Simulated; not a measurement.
Rows from a G0W0 calculation on WTe2/WTe2 (bilayer of trigonal-prismatic sheets, stacked parallel) (G0W0 on PBE, plane waves, PAW; PAW set soft_1; 6×6×1 mesh, 281 empty bands, screening to 41 eV, PAW set soft_1 files), in eV. Spin-orbit coupling is left out.

```tsv
row	k	band	start	Σx	Σc at the solution	Vxc
A	Γ	v1	-4.608	-18.137	0.863	-17.536
B	(0.167, 0.167, 0.000)	c2	-3.155	-12.990	-3.213	-16.784
C	(0.167, 0.167, 0.000)	v1	-5.236	-18.613	1.292	-17.538
D	Γ	c1	-1.584	-12.644	-3.432	-16.753
E	Γ	v2	-5.434	-17.438	1.240	-16.315
F	(0.167, 0.167, 0.000)	c1	-3.459	-12.784	-3.067	-16.381
```

Question: Work out each quasiparticle level and how far it moved.

The quasiparticle equation reads E = start + Σx + Σc(E) − Vxc.

```tsv
row	E (eV)	shift (eV)
A	-4.346	+0.262
B	-2.574	+0.581
C	-5.019	+0.217
D	-0.907	+0.677
E	-5.317	+0.117
F	-2.929	+0.530
```

The gap over the computed points goes from 1.11 eV to 1.42 eV.

Limits: not at the basis limit; coarse mesh for a sheet; no spin-orbit coupling.

The run (G0W0, PBE, Te2W, 6 atoms, k-mesh 6×6×1, cutoff 420 eV, 281 empty bands, screening cutoff 41 eV, contour deformation) took 91 s on 8 threads of Intel Xeon at 2.80GHz (Skylake/Cascade Lake), shared host.

[Paths, hosts, dates, memory and timing lines, banners, echoed tables and standing remarks are left out of the program output.]

[Logs are printed without paths, hosts, clocks, repeated set-up lines and the standing remarks that a program may print on its own settings, such as how far it seeks lower states.]

[Runs of the session that timed out or met a known fault of the program may be left out.]

[Cells called generated may have been cut or substituted from an entry of the Crystallography Open Database or the Materials Project.]

[Hosts, paths, dates, database ids (printed as entryN), source tags and the programs' standing remarks are cut or masked in the printed files.]
